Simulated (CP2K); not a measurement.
**Inner-shell spectrum of 2-vinylfuran**

Wanted: line positions and strengths at the O K edge of 2-vinylfuran.

Main program and level: CP2K 2026.2; linear-response TDDFT with core-valence separation, all-electron GAPW.

### Step 1. Starting point

Bond lengths: C1–C2 1.338 Å, C2–C3 1.422 Å, C3–C4 1.392 Å, C4–C5 1.416 Å, C5–C6 1.370 Å, C3–O7 1.380 Å, C6–O7 1.354 Å, C1–H8 1.086 Å, C1–H9 1.084 Å, C2–H10 1.087 Å, C4–H11 1.081 Å, C5–H12 1.080 Å, C6–H13 1.081 Å. Angles: C1–C2–C3 123.3°, C1–C2–H10 119.7°, C3–C2–H10 117.0°, C2–C1–H8 120.0°, C2–C1–H9 123.2°, H8–C1–H9 116.9°, C2–C3–C4 131.6°, C2–C3–O7 121.4°, C4–C3–O7 107.0°, C3–C4–C5 108.2°, C3–C4–H11 125.6°, C5–C4–H11 126.2°, C4–C5–C6 105.7°, C4–C5–H12 127.8°.

### Step 2. Geometry

The start structure is a rough guess, built from the bonding pattern.

File run.inp:

```
&GLOBAL
  PROJECT mol
  RUN_TYPE GEO_OPT
  PRINT_LEVEL LOW
  PREFERRED_DIAG_LIBRARY SCALAPACK
&END GLOBAL
&MOTION
  &GEO_OPT
    OPTIMIZER BFGS
    MAX_ITER 60
    MAX_FORCE 6.0E-4
    MAX_DR 6.0E-3
    RMS_DR 3.0E-3
  &END GEO_OPT
&END MOTION
&FORCE_EVAL
  &DFT
    BASIS_SET_FILE_NAME BASIS_MOLOPT_UZH
    POTENTIAL_FILE_NAME POTENTIAL_UZH
    CHARGE 0
    &MGRID
      CUTOFF 320
      REL_CUTOFF 40
    &END MGRID
    &SCF
      EPS_SCF 1.0E-6
      MAX_SCF 60
    &END SCF
    &XC
      &XC_FUNCTIONAL PBE
      &END XC_FUNCTIONAL
    &END XC
  &END DFT
  &SUBSYS
    &CELL
      ABC 14 14 14
      PERIODIC XYZ
    &END CELL
    &TOPOLOGY
      &CENTER_COORDINATES
      &END CENTER_COORDINATES
    &END TOPOLOGY
    &COORD
      C    -2.434400    0.237000    0.026500
      C    -1.448800   -0.616300    0.329600
      C    -0.072100   -0.318900    0.135900
      C     0.568600    0.810900   -0.365200
      C     1.964100    0.575000   -0.338900
      C     2.118400   -0.685300    0.175500
      O     0.912200   -1.228800    0.462600
      H    -3.468700   -0.046100    0.196800
      H    -2.258400    1.222000   -0.390800
      H    -1.688800   -1.590900    0.745800
      H     0.078800    1.709600   -0.712500
      H     2.754200    1.240700   -0.655200
      H     2.974800   -1.308900    0.390100
    &END COORD
    &KIND C
      BASIS_SET TZV2P-MOLOPT-PBE-GTH-q4
      POTENTIAL GTH-PBE-q4
    &END KIND
    &KIND O
      BASIS_SET TZV2P-MOLOPT-PBE-GTH-q6
      POTENTIAL GTH-PBE-q6
    &END KIND
    &KIND H
      BASIS_SET TZV2P-MOLOPT-PBE-GTH-q1
      POTENTIAL GTH-PBE-q1
    &END KIND
  &END SUBSYS
&END FORCE_EVAL
```

Command:

```sh
$ OMP_NUM_THREADS=2 cp2k.psmp -i run.inp -o run.out
```

Numbers of over 12 decimals in the logs are rounded to 6 here.

The program printed:

```text
 [... set-up and first SCF ...]
    19 DIIS/Diag.  0.86E-06    1.8     0.00000090       -53.6656218049  2.34E-13
  *** SCF run converged in    19 steps ***
  Electronic density on regular grids:        -35.9999999931        0.0000000069
  Core density on regular grids:               35.9999999975       -0.0000000025
  Total charge density on r-space grids:        0.0000000044
  Total charge density g-space grids:           0.0000000044
  Overlap energy of the core charge distribution:               4.03555e-06
[...]
Total charge density on r-space grids:        0.0000000188
  Total charge density g-space grids:           0.0000000188
  Overlap energy of the core charge distribution:               3.68139e-06
  Self energy of the core charge distribution:               -129.969787
  Core Hamiltonian energy:                                     39.763708
  Hartree energy:                                              52.568926
  Exchange-correlation energy:                                -16.031312
  Total energy:                                               -53.668461
 ENERGY| Total FORCE_EVAL ( QS ) energy [hartree]            -53.668461
```

It took 6.7 min on 2 threads of Arm Neoverse V1, shared host; peak memory 1.5 GiB; 11 min of CPU time.

The optimisation converged. Bond lengths (Å): C1–C2 1.346, C2–C3 1.443, C3–C4 1.379, C3–O7 1.388, C4–C5 1.426, C5–C6 1.369, C6–O7 1.370, C–H 1.083 to 1.092.

### Step 3. O K edge, PBEh(45%), aug-cc-pVDZ

One atom of each bonding pattern is excited: O7 (bonded to 2 C).

File run.inp:

```
&GLOBAL
  PROJECT mol
  RUN_TYPE ENERGY
  PRINT_LEVEL LOW
  PREFERRED_DIAG_LIBRARY SCALAPACK
&END GLOBAL
&FORCE_EVAL
  &DFT
    BASIS_SET_FILE_NAME EMSL_BASIS_SETS
    POTENTIAL_FILE_NAME POTENTIAL
    AUTO_BASIS RI_XAS MEDIUM
    CHARGE 0
    &MGRID
      CUTOFF 300
      REL_CUTOFF 50
      NGRIDS 5
    &END MGRID
    &QS
      METHOD GAPW
    &END QS
    &POISSON
      PERIODIC NONE
      PSOLVER WAVELET
    &END POISSON
    &SCF
      SCF_GUESS ATOMIC
      EPS_SCF 1.0E-07
      MAX_SCF 60
    &END SCF
    &XC
      &XC_FUNCTIONAL
        &HYB_GGA_XC_PBEH
          _BETA 0.45
        &END HYB_GGA_XC_PBEH
      &END XC_FUNCTIONAL
      &HF
        FRACTION 0.45
        &MEMORY
          MAX_MEMORY 4800
        &END MEMORY
      &END HF
    &END XC
    &XAS_TDP
      &DONOR_STATES
        DEFINE_EXCITED BY_INDEX
        ATOM_LIST 7
        STATE_TYPES 1s
        N_SEARCH 7
        LOCALIZE
      &END DONOR_STATES
      TAMM_DANCOFF T
      N_EXCITED 30
      GRID O 150 200
      &KERNEL
        RI_REGION 3
        &XC_FUNCTIONAL
          &HYB_GGA_XC_PBEH
            _BETA 0.45
          &END HYB_GGA_XC_PBEH
        &END XC_FUNCTIONAL
        &EXACT_EXCHANGE
          FRACTION 0.45
        &END EXACT_EXCHANGE
      &END KERNEL
    &END XAS_TDP
    &LOCALIZE
    &END LOCALIZE
  &END DFT
  &SUBSYS
    &CELL
      ABC 15 15 15
      PERIODIC NONE
    &END CELL
    &TOPOLOGY
      &CENTER_COORDINATES
      &END CENTER_COORDINATES
    &END TOPOLOGY
    &COORD
      C    -2.506964    0.199663    0.043825
      C    -1.444217   -0.582641    0.310132
      C    -0.059460   -0.234383    0.098684
      C     0.615351    0.867756   -0.382796
      C     2.007544    0.562874   -0.330813
      C     2.107472   -0.703329    0.179208
      O     0.863712   -1.210755    0.446953
      H    -3.518830   -0.152654    0.236436
      H    -2.399654    1.203087   -0.369337
      H    -1.601294   -1.580394    0.725795
      H     0.163442    1.789218   -0.732206
      H     2.832478    1.199478   -0.631355
      H     2.940421   -1.357919    0.405475
    &END COORD
    &KIND C
      BASIS_SET aug-cc-pVDZ
      POTENTIAL ALL
    &END KIND
    &KIND O
      BASIS_SET aug-cc-pVDZ
      POTENTIAL ALL
    &END KIND
    &KIND H
      BASIS_SET aug-cc-pVDZ
      POTENTIAL ALL
    &END KIND
  &END SUBSYS
&END FORCE_EVAL
```

The program printed:

```text
[banner, memory and clock lines left out]
 [... set-up lines ...]
 [... banner ...]
 TOTAL NUMBERS AND MAXIMUM NUMBERS
  Total number of            - Atomic kinds:                                   3
                             - Atoms:                                         13
                             - Shell sets:                                    86
                             - Shells:                                        93
                             - Primitive Cartesian functions:                161
                             - Cartesian basis functions:                    229
                             - Spherical basis functions:                    215
  Maximum angular momentum of the orbital basis functions:                     2
 SCF PARAMETERS         Density guess:                                    ATOMIC
                        max_scf:                                              60
                        max_scf_history:                                       0
                        max_diis:                                              4
                        eps_scf:                                        1.00E-07
                        eps_scf_history:                                0.00E+00
                        eps_diis:                                       1.00E-01
                        eps_eigval:                                     1.00E-05
                        level_shift [a.u.]:                             0.000000
                        Mixing method:                           DIRECT_P_MIXING
                        No outer SCF
 Extrapolation method: initial_guess
 Number of electrons:                                                         50
 Number of occupied orbitals:                                                 25
 Number of molecular orbitals:                                                25
 Number of orbital functions:                                                215
 Number of independent orbital functions:                                    215
 SCF WAVEFUNCTION OPTIMIZATION
  Step     Update method      Time    Convergence         Total energy    Change
     1 P_Mix/Diag. 0.40E+00   23.5     2.26811740      -309.2459946915 -3.09E+02
     2 P_Mix/Diag. 0.40E+00    5.0     1.41042688      -308.1415019728  1.10E+00
     3 P_Mix/Diag. 0.40E+00    5.0     0.88485978      -307.6382172900  5.03E-01
     4 P_Mix/Diag. 0.40E+00    5.0     0.54692810      -307.3972849402  2.41E-01
     5 P_Mix/Diag. 0.40E+00    5.0     0.33522243      -307.2754476570  1.22E-01
     6 P_Mix/Diag. 0.40E+00    5.0     0.20372691      -307.2107774505  6.47E-02
     7 P_Mix/Diag. 0.40E+00    5.0     0.12286191      -307.1751127445  3.57E-02
     8 P_Mix/Diag. 0.40E+00    5.0     0.07354657      -307.1548867613  2.02E-02
     9 DIIS/Diag.  0.12E-02    5.0     0.05456600      -307.1431922456  1.17E-02
    10 DIIS/Diag.  0.82E-04    4.9     0.00011863      -307.1263291643  1.69E-02
    11 DIIS/Diag.  0.60E-04    5.0     0.00034799      -307.1263291862 -2.20E-08
    12 DIIS/Diag.  0.74E-04    5.0     0.00018430      -307.1263292069 -2.07E-08
    13 DIIS/Diag.  0.59E-05    5.0     0.00001575      -307.1263292140 -7.12E-09
    14 DIIS/Diag.  0.16E-05    5.0     0.00000393      -307.1263292141 -1.02E-10
    15 DIIS/Diag.  0.19E-05    5.0     0.00000095      -307.1263292141 -1.08E-11
    16 DIIS/Diag.  0.12E-05    4.9     0.00000065      -307.1263292141 -1.48E-12
    17 DIIS/Diag.  0.16E-06    4.9     0.00000029      -307.1263292141 -6.25E-13
    18 DIIS/Diag.  0.15E-06    4.9     0.00000016      -307.1263292141 -3.98E-13
    19 DIIS/Diag.  0.19E-07    5.0     0.00000001      -307.1263292141  1.71E-13
  *** SCF run converged in    19 steps ***
  Electronic density on regular grids:        -36.9626411837       13.0373588163
  Core density on regular grids:               50.0000000000       -0.0000000000
  Hard and soft densities (Lebedev):         -276.4497687923     -263.4124095239
  Total Rho_soft + Rho1_hard - Rho1_soft      -50.0000004520
  Total charge density (r-space):              -0.0000004520
  Total Rho_soft + Rho0_soft (g-space):        -0.0000005321
  Overlap energy of the core charge distribution:               1.42822e-05
  Self energy of the core charge distribution:               -256.049444
  Core Hamiltonian energy:                                    -47.739878
  Hartree energy:                                              96.026273
  Exchange-correlation energy:                                 -9.829653
  Hartree-Fock Exchange energy:                               -18.622016
  GAPW| Exc from hard and soft atomic rho1:                   -14.526793
  GAPW| local Eh = 1 center integrals:                        -56.384833
  Total energy:                                              -307.126329
  !===========================================================================!
  !                              XAS TDP                                      !
  !    Starting TDDFPT driven X-rays absorption spectroscopy calculations     !
  !===========================================================================!
  # Create and initialize the XAS_TDP environment
 LOCALIZE| The spread relative to a set of orbitals is computed
 LOCALIZE| Orbitals to be localized: Those with index between          1 and        7
 LOCALIZE| Spread defined by the Berry phase operator
 LOCALIZE| Optimal unitary transformation generated by Jacobi algorithm
  XAS_TDP| Reference calculation: Restricted Closed-Shell Kohn-Sham
  XAS_TDP| Tamm-Dancoff Approximation (TDA): On
  XAS_TDP| Transition Dipole Representation: VELOCITY
  XAS_TDP| EPS_PGF_XAS: 1.0E-05 (= EPS_PGF_ORB)
  XAS_TDP| EPS_FILTER: 1.0E-10
  XAS_TDP| Radial Grid(s) Info: Kind,  na,  nr
                                   O, 150, 200
  XAS_TDP| RI Region's Radius:  3.00 Ang
  XAS_TDP| XC Kernel Functional(s) used for the kernel:
 [... set-up lines ...]
  XAS_TDP| Exact Exchange Kernel: Yes
  EXACT_EXCHANGE| Scale: 0.450
  EXACT_EXCHANGE| Potential : Coulomb
  EXACT_EXCHANGE| EPS_SCREENING: 1.0E-08
  XAS_TDP| Overlap matrix occupation:  1.00
  # Localizing core orbitals for better identification
    Spread Functional     sum_in -w_i ln(|z_in|^2)    sum_in w_i(1-|z_in|^2)
                          sum_in w_i(1-|z_in|^2)/n
    Initial Spread (Berry) :                 2.2834934260        2.2515177093
                                             0.3216453870
    Localization by iterative Jacobi rotation
    Localization  for spin   1 converged in      3 iterations
    Spread Functional     sum_in -w_i ln(|z_in|^2)    sum_in w_i(1-|z_in|^2)
                          sum_in w_i(1-|z_in|^2)/n
    Total Spread (Berry) :                   0.6441932894        0.6436938920
                                             0.0919562703
  # Diagonalize localized MOs wrt the KS matrix in the subspace of each excited
    atom for better donor state identification.
  # Assign the relevant subset of the    7  lowest energy MOs to excited atoms
                    Associated    Associated        Distance to   MO spread (Ang^2)
  Spin  MO index    atom index     atom kind    MO center (Ang)   -w_i ln(|z_ij|^2)
     1         1             7             O          1.132E-04           1.498E-02
  # Integrating the xc kernel on the atomic grids ...
      Excited atom, natoms in RI_REGION:
                 7                    8
  # Computing the RI 3-center Coulomb integrals ...
  # Computing the RI 3-center Exchange integrals for batch    1(/   1) of 1 atoms of kind: O
  # Start of calculations for donor state of type 1s for atom   7 of kind O
    The following localized MO(s) have been associated with the donor state(s)
    based on the overlap with the components of a minimal STO basis:
                                             Spin   MO index     overlap(sum)
                                                1          1          0.99500
    The next best overlap for spin 1 is 0.00000 for MO with index    1
    Mulliken population analysis retricted to the associated MO(s) yields:
                                                  Spin  MO index     charge
                                                     1         1      0.995
    Calculations done:
    First singlet XAS excitation energy (eV):                530.354359
  !===========================================================================!
  !     End of TDDFPT driven X-rays absorption spectroscopy calculations      !
  !===========================================================================!
 ENERGY| Total FORCE_EVAL ( QS ) energy [hartree]           -307.126329
```

Wall time 2 min (2 threads); peak memory 2.8 GiB; 3.5 min of CPU time.

215 basis functions. The leading line of an atom is its first one with 35 % of the strongest within 2.5 eV of its lowest line over the strength cut. The first lines with a strength over 0.0015, states within 0.01 eV together:

```
              atom  energy (eV)  states  strength, one atom
O7 (bonded to 2 C)       530.35       1              0.0252
                         533.51       1              0.0018
                         533.95       1              0.0132
                         534.08       1              0.0057
                         534.68       1              0.0105
                         534.89       1              0.0259
                         535.21       1              0.0026
```

On this uncorrected scale the thresholds (GW2X ionisation energy less its shift, from the run below) lie at O7 535.0 eV; lines above them are discretised continuum.

Broadened with Gaussians of full width 0.5 eV, alike atoms added (oscillator strength per eV; rows of zeros left out):

```
E (eV)    sum
529.75  0.001
530.00  0.012
530.25  0.042
530.50  0.037
530.75  0.008
533.25  0.002
533.50  0.006
533.75  0.021
534.00  0.035
534.25  0.021
534.50  0.027
534.75  0.060
535.00  0.057
535.25  0.027
535.50  0.009
535.75  0.008
536.00  0.017
536.25  0.012
536.50  0.005
536.75  0.006
537.00  0.008
537.25  0.007
537.50  0.005
537.75  0.004
538.00  0.003
538.25  0.003
538.50  0.002
```

### Step 4. GW2X correction, O K edge

Changed: GW2X switched on. The orbitals of the earlier run with this functional and basis are copied in, so most of the SCF is skipped.

run.inp: that of step 3 with these lines changed.

```diff
@@ -25,3 +25,3 @@
     &SCF
-      SCF_GUESS ATOMIC
+      SCF_GUESS RESTART
       EPS_SCF 1.0E-07
@@ -64,2 +64,4 @@
       &END KERNEL
+      &GW2X
+      &END GW2X
     &END XAS_TDP
```

The program printed:

```text
 [... SCF ...]
 Total energy:                                              -307.126329
 [...]
  # Start of calculations for donor state of type 1s for atom   7 of kind O
    The following localized MO(s) have been associated with the donor state(s)
    based on the overlap with the components of a minimal STO basis:
                                             Spin   MO index     overlap(sum)
                                                1          1          0.99500
    The next best overlap for spin 1 is 0.00000 for MO with index    1
    Mulliken population analysis retricted to the associated MO(s) yields:
                                                  Spin  MO index     charge
                                                     1         1      0.995
    - GW2X correction for donor MO with spin  1 and MO index    1:
                             iteration                convergence (eV)
                                     1                       16.760981
                                     2                        5.224151
                                     3                        0.163668
                                     4                        0.000128
      Final GW2X shift for this donor MO (eV):   4.361551
    Calculations done:
    First singlet XAS excitation energy (eV):                534.715910
    Ionization potentials for XPS (GW2X):                    539.332449
  !===========================================================================!
  !     End of TDDFPT driven X-rays absorption spectroscopy calculations      !
  !===========================================================================!
 ENERGY| Total FORCE_EVAL ( QS ) energy [hartree]           -305.530125
```

Wall time 34 s (2 threads); peak memory 2.9 GiB.

The closing ENERGY line (-305.530 Ha) differs from the SCF total energy (-307.126 Ha); it is printed after the GW2X step and isn't used here.

Against PBEh(45%) in aug-cc-pVDZ, the leading line moves by +4.37 eV, to 534.72 eV.

```
atom  GW2X shift (eV)  core ionisation energy (eV)  leading line (eV)  term value (eV)
  O7             4.36                       539.33             534.72             4.61
```

### Step 5. Another functional, O K edge

Changed: functional from PBEh(45%) to PBE.

run.inp: that of step 3 with these lines changed.

```diff
@@ -31,12 +31,5 @@
       &XC_FUNCTIONAL
-        &HYB_GGA_XC_PBEH
-          _BETA 0.45
-        &END HYB_GGA_XC_PBEH
+        &PBE
+        &END PBE
       &END XC_FUNCTIONAL
-      &HF
-        FRACTION 0.45
-        &MEMORY
-          MAX_MEMORY 4800
-        &END MEMORY
-      &END HF
     &END XC
@@ -56,9 +49,5 @@
         &XC_FUNCTIONAL
-          &HYB_GGA_XC_PBEH
-            _BETA 0.45
-          &END HYB_GGA_XC_PBEH
+          &PBE
+          &END PBE
         &END XC_FUNCTIONAL
-        &EXACT_EXCHANGE
-          FRACTION 0.45
-        &END EXACT_EXCHANGE
       &END KERNEL
```

The program printed:

```text
 [... SCF ...]
 Total energy:                                              -307.086828
 [...]
  # Start of calculations for donor state of type 1s for atom   7 of kind O
    The following localized MO(s) have been associated with the donor state(s)
    based on the overlap with the components of a minimal STO basis:
                                             Spin   MO index     overlap(sum)
                                                1          1          0.99284
    The next best overlap for spin 1 is 0.00000 for MO with index    1
    Mulliken population analysis retricted to the associated MO(s) yields:
                                                  Spin  MO index     charge
                                                     1         1      0.993
    Calculations done:
    First singlet XAS excitation energy (eV):                510.890413
  !===========================================================================!
  !     End of TDDFPT driven X-rays absorption spectroscopy calculations      !
  !===========================================================================!
 ENERGY| Total FORCE_EVAL ( QS ) energy [hartree]           -307.086828
```

Elapsed: 78 s, on 2 threads; peak memory 1.7 GiB.

Against PBEh(45%) in aug-cc-pVDZ, the leading line moves by -19.46 eV, to 510.89 eV; the strength of O7's goes from 0.0252 to 0.0084, so the two may not be the same state. The next line of O7 over the strength cut lies 1.70 eV higher, against 3.16.

(Part 1 of 2 ends here.)

[Banner, clock and machine lines of the logs are left out without a mark of their own.]

[Logs are printed without paths, hosts, clocks, repeated set-up lines and the standing remarks that a program may print on its own settings, such as how far it seeks lower states.]

[Hosts, paths, dates, database ids (printed as entryN), source tags and the programs' standing remarks are cut or masked in the printed files.]
